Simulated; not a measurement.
```xyz
4
Lattice="3.739 0.000 0.000 -1.869 3.238 0.000 0.000 0.000 6.649" Properties=species:S:1:pos:R:3 pbc="T T T" subject="HfSi (model cell, started as NiAs type): phonons and vibrational spectra" method="DFT PBE, scalar-relativistic, plane waves, PAW" program="unnamed code" settings_of_one_run="cutoff 420 eV, 12×12×6 k-mesh, 2×2×1 q-mesh, Methfessel-Paxton occupations, smearing width 0.15 eV" cost="2 runs, 7.2 min in all on 4 threads of Arm Neoverse V1, shared host (the runs of this entry)" notes="The structure was built from a prototype and need not be the compound’s stable phase. The q mesh is too sparse to interpolate, so only the solved wavevectors are given. With no gap, or one that is small against the smearing, the frequencies hang on the k mesh and the smearing, most of all near Kohn anomalies. Spin-orbit coupling is left out, which can matter for the heavy elements here. The starting cell was built on a prototype and not taken from a measurement, so the phase need not exist. These are harmonic frequencies at zero temperature: anharmonic shifts, linewidths and thermal expansion are left out." space_group_within_0p01_a="P6_3/mmc" volume_per_atom="20.1 Å³" electronic_character="no gap on this mesh" highest_optical_mode_at_the_zone_centre_no_lo_to_term="352 cm⁻¹" lowest_optical_zone_centre_mode="107 cm⁻¹" lowest_mode_on_the_q_mesh_acoustic_modes_at_gamma_apart="73.2 cm⁻¹" imaginary_modes_on_the_2x2x1_q_mesh="none"
Hf    0.000    0.000    0.000
Hf    0.000    0.000    3.325
Si    0.000    2.159    1.662
Si    1.869    1.079    4.987
```

[Logs are printed without paths, hosts, clocks, repeated set-up lines and the standing remarks that a program may print on its own settings, such as how far it seeks lower states.]

[Hosts, paths, dates, database ids (printed as entryN), source tags and the programs' standing remarks are cut or masked in the printed files.]
